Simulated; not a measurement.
# 1T-SrBr2 monolayer in a perpendicular field, part 2 of 2

What dipole does a perpendicular field induce in the 1T-SrBr2 monolayer, and does the gap follow? A positive field points along +c.

Plane-wave DFT, PBE-D3(BJ), built-in PAW (set soft_1); PAW set soft_1.

So far. Step 2 (Relaxation): The lattice constant a goes from 4.258 to 4.530 Å.

**3. Single point, field 0**

A sawtooth potential applies the field, turning back in the middle of the vacuum. With the dipole correction the typed value is the field outside the slab. The induced dipole is small, so the SCF threshold is tight.

The cell differs from the one that the last finished run ended in (c 38.386 → 21.176 Å).

Contents of input.yaml:

```yaml
crystal:
  lattice:
    - [4.5297652629, 0.0, 0.0]
    - [-2.2648826314, 3.9228917908, 0.0]
    - [0.0, 0.0, 21.1763426522]
  atoms:
    - { symbol: Br, position: [0.6666666667, 0.3333333333, 0.4250025676] }
    - { symbol: Sr, position: [0.0, 0.0, 0.5] }
    - { symbol: Br, position: [0.3333333333, 0.6666666667, 0.5749974324] }
kpoints:
  mp_grid: { grid: [12, 12, 1] }
  band_path:
    path: [[0, 0, 0], [0.5, 0, 0], [0.33333333, 0.33333333, 0], [0, 0, 0]]
    npoints: 16
hamiltonian:
  xc: pbe
  dispersion: d3bj
  pseudopotentials: { kind: paw, paw: { folder: soft_1 } }
scf:
  occupations: { method: fermi_dirac, width: 0.02585 }
  convergence: { dr2_threshold: 1.0e-10 }
efield:
  axis: 3
  dipole_correction: true
  ramp_position: 0.97
  ramp_width: 0.06
  amplitude: 0
output:
  dos: { projected: true, e_range: [-6, 5] }
  write_potential: true
  write_density: true
  volumetric_format: npy
  elf: true
```

Command:

```
dft run input.yaml --threads 2 --pin off --max-ram 3072MiB --backend cpu --events-out ev --progress --plain --runs-dir out
```

Numbers of over 12 decimals in the logs are rounded to 6 here.

What it wrote:

```text
[...]
Crystal: 3 atoms, lattice volume = 376.299 Å³
Basis set: ecut = 420 eV, 7337 PW (Γ)
Bands: 16, of which v1, the nominal top of the filled ones, is band 12 counted from 1 (11 counted from 0)
Symmetry: 6 space group operations
k-points: 19 of 144 (time reversal used)
[...]
SCF iter   1: F=—  HF=-9117.650341 eV  |F-HF|=—  |Δ(HF+E_count)|=         —  Δρ=1.06e-2  dr2=8.88e-1  ethr=3.10e-3  p=0.000 e·Å  D=6.96e-15 V/Å  ΔV_dip=-0.00 eV  dr2_dipole=8.68e-10  V_vac-E_F(+/−)=5.95/5.95 eV  ⟨swp⟩=15.3  Hψ=3080  notcnv=0
efield: sawtooth ramp at fractional position 0.9700 (set: `efield.ramp_position`, or a place that a band, a saddle search or an elastic batch's reference lends), width 0.0600; the density the first Hamiltonian is built on has a dipole p = 0.000 e·Å; the dipole correction subtracts the counter field D = 6.96e-15 V/Å, which shifts the + side's vacuum level by -0.00 eV against the − side's; the planar-averaged density in the ramp window peaks in size at 8.9e-8 e/Å³
[...]
SCF iter   2: F=—  HF=-9117.437802 eV  |F-HF|=—  |Δ(HF+E_count)|=   2.13e-1  Δρ=4.28e-3  dr2=8.03e-2  ethr=3.10e-3  p=0.000 e·Å  D=1.10e-5 V/Å  ΔV_dip=-0.00 eV  dr2_dipole=1.78e-9  V_vac-E_F(+/−)=5.22/5.22 eV  ⟨swp⟩=3.0  Hψ=699  notcnv=0
[...]
SCF iter  10: F=-9117.470134 eV  HF=-9117.470134 eV  |F-HF|=1.27e-11  |Δ(HF+E_count)|=  1.16e-10  Δρ=7.50e-8  dr2=3.83e-11  ethr=1.00e-12  p=0.000 e·Å  D=5.49e-7 V/Å  ΔV_dip=-0.00 eV  dr2_dipole=4.32e-12  V_vac-E_F(+/−)=4.95/4.95 eV  ⟨swp⟩=6.2  Hψ=1185  notcnv=0
SCF 1 converged in 10 iterations: F = -9117.470134 eV  dr2 = 3.83e-11
[...]
NSCF: frozen V_eff on 49 k-points
efield: sawtooth ramp at fractional position 0.9700 (kept from the solve that this one continues, or follows in the run), width 0.0600; the density the first Hamiltonian is built on has a dipole p = 0.000 e·Å; the dipole correction subtracts the counter field D = 5.49e-7 V/Å, which shifts the + side's vacuum level by -0.00 eV against the − side's; the planar-averaged density in the ramp window peaks in size at 1.0e-7 e/Å³
[...]
SCF converged after 10 iterations
Free energy (F): -9117.470134 eV
[...]
Internal energy: -9117.470134 eV  (E = F + TS)
E sigma→0 (E₀):  -9117.470134 eV
Fermi energy:    -2.216196 eV
Dipole field:    D = -0.000001 V/Å  (p = -0.000003 e·Å, saw-weighted, corrected)
Work function:   Φ+ = 4.9457 eV   Φ− = 4.9457 eV
Levels:          The Fermi level and band energies are counted from a zero that moves with the ramp; work functions are not
[...]
--- Band table (eV; the first three rows and the last of 19) ---
  k-point 0: bands = [... 8 lower, -5.6218, -4.9293, -4.9026, -4.9026, 0.3087, 1.3760, 1.3760, 1.6994]
  k-point 1: bands = [... 8 lower, -5.6120, -4.9979, -4.9288, -4.8905, 0.4743, 1.2679, 1.4583, 1.7142]
  k-point 2: bands = [... 8 lower, -5.5853, -5.2161, -4.9988, -4.8354, 0.8117, 1.1989, 1.6895, 1.7434]
  k-point 18: bands = [... 8 lower, -5.8636, -5.2960, -5.2432, -5.2432, 1.6087, 1.7573, 1.7573, 3.2712]
```

Wall time 12 s (2 threads of Arm Neoverse V2, shared host); peak memory 0.52 GiB; 23 s of CPU time.

In the SCF lines HF is the Harris–Foulkes energy and dr2 the Hartree energy of the density residual, in eV; the loop may stop once dr2 is under the threshold and the program's other checks hold. Hψ counts applications of the Hamiltonian.

This step gave:

- dipole along the normal: -3.10e-6 e·Å
- gap along the path: 5.133 eV
- smallest direct gap along the path: 5.211 eV
- ionisation energy, upper face: 7.554 eV
- electron affinity, upper face: 2.421 eV
- gap, the smaller of path and mesh: 5.133 eV

Running mean over a fixed 2.8 Å (it still follows the layers) of the planar mean; the ramp of the sawtooth is left out. Table of electron's electrostatic potential energy less the Fermi level by z:

```csv
z (Å),electron's electrostatic potential energy less the Fermi level (eV)
2.94,4.95
3.38,4.95
3.82,4.95
4.12,4.95
4.56,4.95
5.00,4.94
5.44,4.94
5.88,4.93
6.18,4.90
6.62,4.78
7.06,4.27
7.50,3.02
7.94,1.43
8.38,0.0863
8.68,-0.826
9.12,-3.08
9.56,-5.49
10.00,-6.30
10.44,-6.21
10.74,-6.21
11.18,-6.30
11.62,-5.49
12.06,-3.08
12.50,-0.826
12.79,0.0862
13.24,1.43
13.68,3.02
14.12,4.27
14.56,4.78
15.00,4.90
15.29,4.93
15.74,4.94
16.18,4.94
16.62,4.95
17.06,4.95
17.35,4.95
17.79,4.95
18.24,4.95
```

The density of states has structure finer than the step of the table below, so its rows give means over 0.25 eV, whole bins alone (the curve runs from -6 to 3.59 eV). Peaks (eV: height): -3.930: 10.7, -3.630: 64.5, -3.350: 14.6, -3.190: 23.1.

Table of density of states by energy, zero at the Fermi level of the run, which the smearing sets inside the gap; means over each step:

```csv
energy (eV),density of states (states/eV a cell)
-4.50,0
-4.25,0.541
-4.00,6.06
-3.75,5.84
-3.50,7.61
-3.25,11.2
-3.00,9.52
-2.75,6.72
-2.50,0.845
-2.25,0
-2.00,0
-1.75,0
-1.50,0
-1.25,0
-1.00,0
-0.75,0
-0.50,0
-0.25,0
0.00,0
0.25,0
0.50,0
0.75,0
1.00,0
1.25,0
1.50,0
1.75,0
2.00,0
2.25,0
2.50,0.0624
2.75,1.43
3.00,3.31
3.25,2.26
```

Projected DOS per atom over height of the atomic layer and energy from the Fermi level. Layers: Br Sr Br from below.

Ten even steps from '0' (0.00 states/eV) to '9' (5.31 states/eV), each cell a mean:
```
000
000
000
000
000
000
000
000
000
000
000
000
000
000
505
909
505
303
000
000
000
000
```
Columns: height of the atomic layer (Å) from 9 to 12.2; rows upwards: energy from the Fermi level (eV) from -5.96 to 3.58.

The electronic bands at the labelled points (eV, zero at the Fermi level of the run, which the smearing sets inside the gap):

```csv
point,band 9,band 10,band 11,band 12,band 13,band 14,band 15,band 16
Γ,-3.41,-2.71,-2.69,-2.69,2.52,3.59,3.59,3.92
halfway,-3.33,-3.18,-2.88,-2.62,3.01,3.80,4.17,4.24
M,-3.24,-3.06,-3.04,-2.92,2.73,4.54,4.73,5.10
halfway,-3.32,-3.20,-3.01,-2.94,3.11,4.34,4.36,5.36
K,-3.65,-3.08,-3.03,-3.03,3.82,3.97,3.97,5.49
halfway,-3.37,-3.19,-2.97,-2.64,3.31,3.63,4.01,4.31
Γ,-3.41,-2.71,-2.69,-2.69,2.52,3.59,3.59,3.92
```

The electronic bands as a text plot (rows in eV, shown from -4.2 to 3.9 only):

```
    3.7 |+++++++ +++                   ++++++++++++++++++++++++++
    3.4 | +++++++                    ++        +++++++++++++++++
    3.1 |      ++++++             +++                    +++
    2.7 |  ++++      +++++++++++++                          +++
    2.4 |++                                                    ++
    2.1 |
    1.7 |
    1.4 |
    1.0 |
    0.7 |
    0.4 |
    0.0 |
   -0.3 |
   -0.6 |
   -1.0 |
   -1.3 |
   -1.6 |
   -2.0 |
   -2.3 |
   -2.7 |*****************                     ******************
   -3.0 |    ************************************************
   -3.3 |*****************************       ********************
   -3.7 |    ***********************************************
   -4.0 |*******************************  ***********************
         Γ                   M           K                      Γ
```

Electrostatic potential energy in the ca plane at fractional y = 0.000, with atoms of Sr within 0.2 Å of it. With pseudopotentials it is smooth inside the atoms' cores, unlike the true potential.

Values in eV, 7 rows by 16 columns, each cell a mean:
```
  3   3   3   3   3   3   2  -4 -25 -25  -4   2   3   3   3   3
  3   3   3   3   3   3   2  -1 -10 -10  -1   2   3   3   3   3
  3   3   3   3   3   3   2   0  -1  -1   0   2   3   3   3   3
  3   3   3   3   3   3   2   0   0   0   0   2   3   3   3   3
  3   3   3   3   3   3   2   0  -3  -3   0   2   3   3   3   3
  3   3   3   3   3   3   2  -2 -16 -15  -2   2   3   3   3   3
  3   3   3   3   3   3   1  -5 -27 -26  -4   2   3   3   3   3
```
Columns run along c (16.0 Å, from fractional 0.08 to 0.84 of the cell; values clipped at the 3rd and 97th percentile), rows up along a (4.5 Å). Atoms in or near the plane, at fractional coordinates: Sr at (0.50, 0.00).

ELF in the ca plane at fractional y = 0.000, with atoms of Sr within 0.2 Å of it. It is the smooth field of the valence electrons, not physical close to the nuclei.

Ten even steps from '0' (0.00) to '9' (0.84), each cell a mean:
```
00000000000000000000049846971000000000000000
00000000000000000000016999830000000000000000
00000000000000000123211466211221000000000000
00000000000000001356641000135664210000000000
00000000000000013578874100368876420000000000
00000000000000013678886201578886421000000000
00000000000000013578886201478886421000000000
00000000000000012467763000157775310000000000
00000000000000001244421232113443100000000000
00000000000000000011004899610110000000000000
00000000000000000000038989950000000000000000
00000000000000000000059714981000000000000000
```
Columns run along c (16.0 Å, from fractional 0.08 to 0.84 of the cell), rows up along a (4.5 Å). Atoms in or near the plane, at fractional coordinates: Sr at (0.50, 0.00).

Valence density in the ca plane at fractional y = 0.000, with atoms of Sr within 0.2 Å of it. It is the smooth field of the valence electrons, not physical close to the nuclei.

Values in e/Å³, 7 rows by 16 columns, each cell a mean:
```
0.0 0.0 0.0 0.0 0.0 0.0 0.0 0.1 1.7 1.6 0.1 0.0 0.0 0.0 0.0 0.0
0.0 0.0 0.0 0.0 0.0 0.0 0.0 0.1 0.3 0.3 0.1 0.0 0.0 0.0 0.0 0.0
0.0 0.0 0.0 0.0 0.0 0.0 0.1 0.1 0.1 0.1 0.1 0.1 0.0 0.0 0.0 0.0
0.0 0.0 0.0 0.0 0.0 0.0 0.1 0.2 0.1 0.1 0.2 0.1 0.0 0.0 0.0 0.0
0.0 0.0 0.0 0.0 0.0 0.0 0.0 0.1 0.1 0.1 0.1 0.0 0.0 0.0 0.0 0.0
0.0 0.0 0.0 0.0 0.0 0.0 0.0 0.1 0.7 0.7 0.1 0.0 0.0 0.0 0.0 0.0
0.0 0.0 0.0 0.0 0.0 0.0 0.0 0.1 1.8 1.8 0.1 0.0 0.0 0.0 0.0 0.0
```
Columns run along c (16.0 Å, from fractional 0.08 to 0.84 of the cell), rows up along a (4.5 Å). Atoms in or near the plane, at fractional coordinates: Sr at (0.50, 0.00).

The gap is 5.13 eV, with the valence edge 7.55 eV and the conduction edge 2.42 eV under the upper vacuum level.

**4. Single point, field 0.1 V/Å**

input.yaml: that of step 3 with these lines changed.

```diff
@@ -24,7 +24,6 @@
   dipole_correction: true
-  ramp_position: 0.97
-  ramp_width: 0.06
-  amplitude: 0
+  ramp_position: 0.9481
+  ramp_width: 0.1039
+  amplitude: 0.1
 output:
-  dos: { projected: true, e_range: [-6, 5] }
   write_potential: true
@@ -32,2 +31 @@
   volumetric_format: npy
-  elf: true
```

What it wrote:

```text
[...]
Crystal: 3 atoms, lattice volume = 376.299 Å³
Basis set: ecut = 420 eV, 7337 PW (Γ)
Bands: 16, of which v1, the nominal top of the filled ones, is band 12 counted from 1 (11 counted from 0)
Symmetry: 6 space group operations
k-points: 19 of 144 (time reversal used)
[...]
--- Band table (eV; the first three rows and the last of 19) ---
  k-point 0: bands = [... 8 lower, -5.6245, -4.9284, -4.9009, -4.9009, 0.3032, 1.3754, 1.3754, 1.6806]
  k-point 1: bands = [... 8 lower, -5.6149, -4.9961, -4.9270, -4.8895, 0.4680, 1.2674, 1.4578, 1.6971]
  k-point 2: bands = [... 8 lower, -5.5885, -5.2136, -4.9966, -4.8345, 0.8058, 1.1939, 1.6889, 1.7372]
  k-point 18: bands = [... 8 lower, -5.8348, -5.2942, -5.2762, -5.2087, 1.6073, 1.7526, 1.7607, 3.2629]
[key lines of the parts left out:]
SCF converged after 10 iterations
Free energy (F): -9117.472156 eV
Fermi energy:    -2.218505 eV
Dipole field:    D = 0.019453 V/Å  (p = 0.040453 e·Å, saw-weighted, corrected)
```

Elapsed: 12 s, on 2 threads; peak memory 0.5 GiB; 23 s of CPU time.

The dipole is 0.0405 e·Å, and the gap 5.126 eV.

**5. Single point, field -0.1 V/Å**

input.yaml: that of step 4 with these lines changed.

```diff
@@ -26,3 +26,3 @@
   ramp_width: 0.1039
-  amplitude: 0.1
+  amplitude: -0.1
 output:
```

What it wrote:

```text
[...]
Crystal: 3 atoms, lattice volume = 376.299 Å³
Basis set: ecut = 420 eV, 7337 PW (Γ)
Bands: 16, of which v1, the nominal top of the filled ones, is band 12 counted from 1 (11 counted from 0)
Symmetry: 6 space group operations
k-points: 19 of 144 (time reversal used)
[...]
--- Band table (eV; the first three rows and the last of 19) ---
  k-point 0: bands = [... 8 lower, -5.6243, -4.9283, -4.9008, -4.9008, 0.3034, 1.3756, 1.3756, 1.6807]
  k-point 1: bands = [... 8 lower, -5.6147, -4.9960, -4.9269, -4.8894, 0.4682, 1.2676, 1.4580, 1.6973]
  k-point 2: bands = [... 8 lower, -5.5884, -5.2134, -4.9965, -4.8344, 0.8060, 1.1941, 1.6891, 1.7373]
  k-point 18: bands = [... 8 lower, -5.8346, -5.2941, -5.2761, -5.2086, 1.6075, 1.7528, 1.7609, 3.2631]
[key lines of the parts left out:]
SCF converged after 10 iterations
Free energy (F): -9117.472156 eV
Fermi energy:    -2.218334 eV
Dipole field:    D = -0.019453 V/Å  (p = -0.040453 e·Å, saw-weighted, corrected)
```

Run time: 12 s. Hardware: 2 threads; peak memory 0.48 GiB.

The dipole is -0.0405 e·Å, and the gap 5.126 eV.

**6. Response, atoms held**

This step: plane-wave DFT, PBE-D3(BJ), built-in PAW (set soft_1); response to a field along the normal, atoms held; PAW set soft_1.

The dipoles give the slope, and the difference of two potentials shows where the field is screened.

Numbers from this step:

```yaml
equivalent_conductor_thickness_p_eps_0ae: 4.119 Å
distance_between_the_outer_atoms: 3.176 Å
```

The dipole of the cell by applied field:

```csv
applied field (V/Å),dipole of the cell (e·Å)
-0.1000,-0.0405
0.0000,-3.1e-6
0.1000,0.0405
```

Local field over the applied field, running mean. From the potentials at -0.1 and 0.1 V/Å; running mean over 2.5 Å. Table of local field over applied field by z:

```csv
z (Å),local field over applied field
4.12,1.000
4.41,1.000
4.85,0.999
5.15,0.997
5.59,0.992
5.88,0.984
6.18,0.969
6.62,0.925
6.91,0.874
7.21,0.805
7.65,0.679
7.94,0.591
8.38,0.463
8.68,0.388
8.97,0.331
9.41,0.283
9.71,0.274
10.00,0.274
10.44,0.275
10.74,0.275
11.18,0.274
11.47,0.274
11.76,0.283
12.21,0.331
12.50,0.388
12.79,0.463
13.24,0.591
13.53,0.679
13.97,0.805
14.26,0.874
14.56,0.925
15.00,0.969
15.29,0.984
15.59,0.992
16.03,0.997
16.32,0.999
16.76,1.000
17.06,1.000
```

Electrons, planar mean, per unit field. The induced electron density by z:

```csv
z (Å),induced electron density (e/Å³ per V/Å)
4.12,7.3e-7
4.41,1.6e-6
4.85,5.1e-6
5.15,1.1e-5
5.59,3.3e-5
5.88,6.8e-5
6.18,1.4e-4
6.62,3.6e-4
6.91,6.7e-4
7.21,0.00119
7.65,0.00240
7.94,0.00312
8.38,0.00242
8.68,0.00120
8.97,5.1e-4
9.41,-6.8e-5
9.71,-7.4e-4
10.00,-9.8e-4
10.44,-3.3e-4
10.74,3.3e-4
11.18,9.8e-4
11.47,7.4e-4
11.76,6.8e-5
12.21,-5.1e-4
12.50,-0.00120
12.79,-0.00242
13.24,-0.00312
13.53,-0.00240
13.97,-0.00119
14.26,-6.7e-4
14.56,-3.6e-4
15.00,-1.4e-4
15.29,-6.8e-5
15.59,-3.3e-5
16.03,-1.1e-5
16.32,-5.1e-6
16.76,-1.6e-6
17.06,-7.3e-7
```

The smaller of the gaps on the path and on the k-mesh, counted as 0 under 0.03 eV; in a wide-gap layer a fall can come from a state in the tilted vacuum. The gap stays at 5.13 eV for applied field from -0.1 to 0.1 V/Å.

By hand: between -0.1 and 0.1 V/Å the dipole changes by 0.08091 e·Å, a slope of 0.4045 e·Å²/V. A perfect conductor of thickness t has p = ε₀AEt, so t = 180.95 × 0.4045 / 17.770 = 4.12 Å (e/ε₀ = 180.95 V·Å, A in Å²).

The induced dipole is that of a conductor 4.12 Å thick.

**7. Outcome**

* gap without field: 5.13 eV
* ionisation energy, upper face: 7.55 eV
* electron affinity, upper face: 2.42 eV
* equivalent conductor thickness, atoms held: 4.12 Å

In words: The induced dipole equals that of a perfect conductor 4.12 Å thick, while the outer atoms lie 3.18 Å apart; an out-of-plane ε follows only once a thickness t is chosen, by 1 − 1/ε = 4.12 Å / t. The gap stays within 0.01 eV of 5.13 eV over the fields run, up to 0.1 V/Å in size. Semilocal functionals give gaps that are too small, and excitons are not included. Spin-orbit coupling is left out.

[Logs are printed without paths, hosts, clocks, repeated set-up lines and the standing remarks that a program may print on its own settings, such as how far it seeks lower states.]

[Hosts, paths, dates, database ids (printed as entryN), source tags and the programs' standing remarks are cut or masked in the printed files.]

[Maps of the electrostatic potential energy from the program leave out the sawtooth potential of an applied field or a dipole correction, so their vacuum need not be flat; planar profiles and work functions include it.]

[The density of states shown here was stored with 400 of the rows of the run's finer table, so its peaks can read low, often by over a quarter, or be missed, and its means over a window can be off by a tenth or more.]
